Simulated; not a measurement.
# Lattice dynamics of KCl (model cell, started as NiAs type), part 2 of 3

Wanted: phonon frequencies of KCl (model cell, started as NiAs type) and what follows from them.

DFT LDA, scalar-relativistic, plane waves, PAW; PAW set soft_1.

So far. Step 3 (Relaxing to small forces for the phonons): The forces vanish by symmetry and the pressure is 0.004 GPa, within the tolerances set. The cell now holds 28.08 Å³/atom. The relaxed cell has a = 4.189, c = 7.391 Å (conventional setting).

The structure was built from a prototype and need not be the compound's stable phase.

## Step 4: Modes at Γ

The zone centre comes first: it holds the modes that light can see, as far as symmetry allows. The response to a homogeneous field gives the Born charges and the dielectric tensor, and its change with displacement the Raman tensors.

input.yaml reads:

```yaml
crystal:
  lattice:
    - [4.1886849741, 0.0, 0.0]
    - [-2.094342487, 3.6275075961, 0.0]
    - [0.0, 0.0, 7.3909153336]
  atoms:
    - { symbol: K, position: [0.0, 0.0, 0.0] }
    - { symbol: K, position: [0.0, 0.0, 0.5] }
    - { symbol: Cl, position: [0.3333333333, 0.6666666667, 0.25] }
    - { symbol: Cl, position: [0.6666666667, 0.3333333333, 0.75] }
kpoints:
  mp_grid: { grid: [6, 6, 4] }
hamiltonian:
  xc: lda
  pseudopotentials: { kind: paw, paw: { folder: soft_1 }, xc_functional: pbe }
scf:
  occupations: { method: fixed }
output:
  eigenvalues: true
phonons:
  method: dfpt
  dielectric: true
  rigid_motions: translations
  raman: true
```

On the command line:

```sh
$ dft run input.yaml --threads 4 --pin off --max-ram 10240MiB --backend cpu --events-out ev --progress --plain --runs-dir out
```

Numbers of over 12 decimals in the logs are rounded to 6 here.

The log of the run:

```text
[...]
Crystal: 4 atoms, lattice volume = 112.301 Å³
Basis set: ecut = 420 eV, 2167 PW (Γ), exchange–correlation on 60×60×100 points (8 copies of the dense FFT grid, shifted against one another)
Bands: 20, of which v1, the nominal top of the filled ones, is band 16 counted from 1 (15 counted from 0)
Symmetry: 24 space group operations
k-points: 47 of 144 (irreducible under 2 space group operations, time reversal used)
[...]
SCF iter   1: F=—  HF=-5090.275353 eV  |F-HF|=—  |Δ(HF+E_count)|=         —  Δρ=4.89e-2  dr2=4.35e0  ethr=3.10e-3  ⟨swp⟩=4.5  Hψ=4294  notcnv=0  defer=60
[...]
SCF iter   9: F=-5088.472330 eV  HF=-5088.472330 eV  |F-HF|=5.46e-12  |Δ(HF+E_count)|=  3.26e-10  Δρ=7.84e-8  dr2=8.47e-12  ethr=1.00e-12  ⟨swp⟩=11.9  Hψ=6861  notcnv=0
SCF 1 converged in 9 iterations: F = -5088.472330 eV  dr2 = 8.47e-12
[...]
DFPT response loops at Γ: preconditioner auto → Resta (q_TF=auto, 2.213 Å⁻¹)  ε∞=3.5 (no band partly filled); β = 1.00, the filter's whole step (`scf.mixing.beta` (0.50) is not read by the response loops at its default; to damp them type it under 1.00, their step now; it binds the ground state too); Broyden in place of MSR1
── the response to a field inside a basis, on 6×6×4 k-points: an SCF that follows is theirs, and a resumed run solves both again ──
Bands: 17, of which v1, the nominal top of the filled ones, is band 16 counted from 1 (15 counted from 0)
k-points: 24 of 144 (irreducible under 8 space group operations)
[...]
Eigensolver: Dense (24 Hₖ)
SCF iter   1: F=—  HF=-5088.468559 eV  |F-HF|=—  |Δ(HF+E_count)|=         —  Δρ=8.86e-5  dr2=1.38e-6  ethr=1.00e-1
[...]
SCF iter   5: F=-5088.468560 eV  HF=-5088.468560 eV  |F-HF|=2.73e-12  |Δ(HF+E_count)|=  1.64e-11  Δρ=8.01e-8  dr2=7.74e-12  ethr=1.00e-12
SCF 1 converged in 5 iterations: F = -5088.468560 eV  dr2 = 7.74e-12
[...]
SCF converged after 9 iterations
Free energy (F): -5088.472330 eV
[...]
Internal energy: -5088.472330 eV  (E = F + TS)
E sigma→0 (E₀):  -5088.472330 eV
Fermi energy:    1.408099 eV
[...]
--- Band table (eV; the first three rows and the last of 47) ---
  k-point 0: bands = [... 12 lower, 1.0425, 1.2366, 1.4081, 1.4081, 6.4383, 8.3713, 8.8554, 9.8116]
  k-point 1: bands = [... 12 lower, 1.0928, 1.0928, 1.3510, 1.3510, 6.8417, 8.5940, 8.5981, 9.7816]
  k-point 2: bands = [... 12 lower, 1.2185, 1.2185, 1.2185, 1.2185, 7.7690, 7.7690, 9.1409, 9.1409]
  k-point 46: bands = [... 12 lower, 0.7803, 0.8697, 0.9354, 1.0173, 8.4363, 8.9949, 9.2578, 9.7340]
--- Phonons (Γ-DFPT): 4 representative perturbations + reference, on 47 of 144 k-points (Σ response iterations 12) ---
  k mesh reduced under 2 symmetry operations, with k and −k counted as one. Each operation leaves every solved perturbation unchanged. A smaller set is not considered because the run solves the response to a homogeneous field
  ASR residual: 4.135e-5 → 0.000e0 eV/Å²; symmetrization residual: 2.811e-6 eV/Å²
  ASR residual per site (eV/Å²): 2.11e-5 2.11e-5 4.14e-5 4.14e-5
  Γ frequencies (cm⁻¹): 0.00 0.00 0.00 101.57 101.57 119.45 119.45 155.42 155.42 163.37 167.07 179.94
  ε∞ (high-frequency dielectric tensor):
        2.496936    -0.000000     0.000000
       -0.000000     2.496936     0.000000
        0.000000     0.000000     2.535444
  ε⁰ (static dielectric tensor: ions relaxed, cell fixed):
        4.828501    -0.000000     0.000000
       -0.000000     4.828501    -0.000000
        0.000000    -0.000000     4.783707
  ε⁰ − ε∞ (ionic part):
        2.331564    -0.000000     0.000000
       -0.000000     2.331564    -0.000000
        0.000000    -0.000000     2.248263
  softest optical mode at Γ: 101.57 cm⁻¹; the repairs (sum rule, projections) moved no ω² at Γ by more than (0.76 cm⁻¹)²
  Born effective charges Z* (e; rows j = field, columns β = displacement):
    site 0:
         1.09311   -0.00000    0.00000
        -0.00000    1.09311   -0.00000
        -0.00000    0.00000    1.15389
    site 1:
         1.09311   -0.00000   -0.00000
        -0.00000    1.09311    0.00000
         0.00000   -0.00000    1.15389
    site 2:
        -1.09311    0.00000    0.00000
         0.00000   -1.09311   -0.00000
        -0.00000    0.00000   -1.15389
    site 3:
        -1.09311    0.00000    0.00000
         0.00000   -1.09311   -0.00000
        -0.00000   -0.00000   -1.15389
  Z* charge neutrality: 1.484e-5 e pre-enforcement
  k-mesh period / interband length: 25.1 Å / 1.24 Å = 20.27 at k = (0.0000, 0.0000, 0.0000), direct gap 5.030 eV — 14 or more, which is no proof of convergence
  Raman tensors (in the event stream and the table raman_tensors.tsv): an entry may err by 6.3e-4 Å², one of the second-order susceptibility by 1.7e-19 pm/V (basis, points and sum rule); their sum over the sites missed zero by 2.220e-16 Å² ahead of its enforcement
  optical modes at Γ without the LO–TO term, one row a degenerate level:
      ω (cm⁻¹)  modes    IR ((D/Å)²/amu)  static Raman (Å⁴/amu)  depolarisation
        101.57      2             0.0000                 0.0000               —
        119.45      2             0.0000                 0.6163           0.750
        155.42      2             5.9308                 0.0000               —
        163.37      1             0.0000                 0.0000               —
        167.07      1             3.3043                 0.0000               —
        179.94      1             0.0000                 0.0000               —
  optical modes at Γ + LO–TO along q̂ = [1.0000, 0.0000, 0.0000]:
      ω (cm⁻¹)  modes    IR ((D/Å)²/amu)  static Raman (Å⁴/amu)  depolarisation
        101.57      2             0.0000                 0.0000               —
        119.45      2             0.0000                 0.6163           0.750
        155.42      1             2.9654                 0.0000               —
        163.37      1             0.0000                 0.0000               —
        167.07      1             3.3043                 0.0000               —
        179.94      1             0.0000                 0.0000               —
        216.13      1             2.9654                 0.0000               —
  optical modes at Γ + LO–TO along q̂ = [0.0000, 1.0000, 0.0000]:
      ω (cm⁻¹)  modes    IR ((D/Å)²/amu)  static Raman (Å⁴/amu)  depolarisation
        101.57      2             0.0000                 0.0000               —
        119.45      2             0.0000                 0.6163           0.750
        155.42      1             2.9654                 0.0000               —
        163.37      1             0.0000                 0.0000               —
        167.07      1             3.3043                 0.0000               —
        179.94      1             0.0000                 0.0000               —
        216.13      1             2.9654                 0.0000               —
  optical modes at Γ + LO–TO along q̂ = [0.0000, 0.0000, 1.0000]:
      ω (cm⁻¹)  modes    IR ((D/Å)²/amu)  static Raman (Å⁴/amu)  depolarisation
        101.57      2             0.0000                 0.0000               —
        119.45      2             0.0000                 0.6163           0.750
        155.42      2             5.9308                 0.0000               —
        163.37      1             0.0000                 0.0000               —
        179.94      1             0.0000                 0.0000               —
        229.49      1             3.3043                 0.0000               —
```

Run time: 1.9 min. Hardware: 4 threads of Arm Neoverse V1, shared host; peak memory 1.1 GiB.

Numbers from this step:

```yaml
sum_rule_residual_before_enforcement: 4.14e-5 eV/Å²
miss_of_the_charge_sum_rule: 1.48e-5 e
point_group: 6/mmm
highest_optical_mode_at_the_zone_centre_no_lo_to_term: 179.9 cm⁻¹
lowest_optical_zone_centre_mode: 101.6 cm⁻¹
mean_high_frequency_dielectric_constant: 2.510
largest_born_charge_third_of_the_trace: 1.113 e
mean_static_dielectric_constant: 4.814
top_of_the_zone_centre_spectrum_with_the_field: 229.5 cm⁻¹
```

Without the LO-TO term. Patterns of degenerate modes are one choice out of their space. Modes at Γ, with each element's share of the kinetic energy:

```
mode  frequency (cm⁻¹)  symmetry  K %  Cl %
   1               0.0  acoustic   52    48
   2               0.0  acoustic   52    48
   3               0.0  acoustic   52    48
   4             101.6       E2u  100     0
   5             101.6       E2u  100     0
   6             119.5       E2g    0   100
   7             119.5       E2g    0   100
   8             155.4       E1u   48    52
   9             155.4       E1u   48    52
  10             163.4       B1g    0   100
  11             167.1       A2u   48    52
  12             179.9       B2u  100     0
```

Displacements in mode 4 (101.6 cm⁻¹), the largest set to 1:
```
K1  -1.00 -0.04  0.00
K2   1.00  0.04  0.00
Cl3  0.00  0.00  0.00
Cl4  0.00  0.00  0.00
```

Displacements in mode 8 (155.4 cm⁻¹), the largest set to 1:
```
K1  -0.91 -0.01  0.00
K2  -0.91 -0.01  0.00
Cl3  1.00  0.01  0.00
Cl4  1.00  0.01  0.00
```

Optical modes at the zone centre, without and with the macroscopic field of the longitudinal modes; each column is sorted by frequency, so a row need not hold one and the same mode. Modes with and without the field, by row:

```csv
rank among optical modes,no field (cm⁻¹),"q along (1, 0, 0) (cm⁻¹)","q along (0, 0, 1) (cm⁻¹)"
1,101.6,101.6,101.6
2,101.6,101.6,101.6
3,119.5,119.5,119.5
4,119.5,119.5,119.5
5,155.4,155.4,155.4
6,155.4,163.4,155.4
7,163.4,167.1,163.4
8,167.1,179.9,179.9
9,179.9,216.1,229.5
```

Born charge (rows field, columns displacement) (e), principal values of the symmetric part by kind of site:

| atom | atoms with these values | low | middle | high | mean |
| --- | --- | --- | --- | --- | --- |
| K1 | 2 | 1.09 | 1.09 | 1.15 | 1.11 |
| Cl3 | 2 | -1.15 | -1.09 | -1.09 | -1.11 |

In full for Cl3:

```
-1.09  0.00  0.00
 0.00 -1.09  0.00
 0.00  0.00 -1.15
```

High-frequency dielectric tensor:

```
2.50 0.00 0.00
0.00 2.50 0.00
0.00 0.00 2.54
```

Static dielectric tensor (ions relaxed, fixed cell):

```
4.83 0.00 0.00
0.00 4.83 0.00
0.00 0.00 4.78
```

Transverse modes. Infrared lines, with heights relative to the strongest:

| position (cm⁻¹) | label | relative intensity |
| --- | --- | --- |
| 102 | E2u | 0.0 |
| 119 | E2g | 0.0 |
| 155 | E1u | 100 |
| 163 | B1g | 0.0 |
| 167 | A2u | 56 |
| 180 | B2u | 0.0 |

Activity x (w_L - w)^4 (n + 1)/w, 532 nm, 300 K; modes without the macroscopic field alone. Lines of the Raman spectrum (strongest = 100):

| position (cm⁻¹) | label | relative intensity |
| --- | --- | --- |
| 102 | E2u | 0.0 |
| 119 | E2g | 100 |
| 155 | E1u | 0.0 |
| 163 | B1g | 0.0 |
| 167 | A2u | 0.0 |
| 180 | B2u | 0.0 |

Before it was imposed, the acoustic sum rule was missed by 4.1e-5 eV/Å² and the charge sum rule by 1.5e-5 e. Small misses are needed for a sound result but don't prove that mesh and cutoff are converged. The lowest optical mode is real, 102 cm⁻¹.

[end of part 2 of 3]

[Logs are printed without paths, hosts, clocks, repeated set-up lines and the standing remarks that a program may print on its own settings, such as how far it seeks lower states.]

[Hosts, paths, dates, database ids (printed as entryN), source tags and the programs' standing remarks are cut or masked in the printed files.]
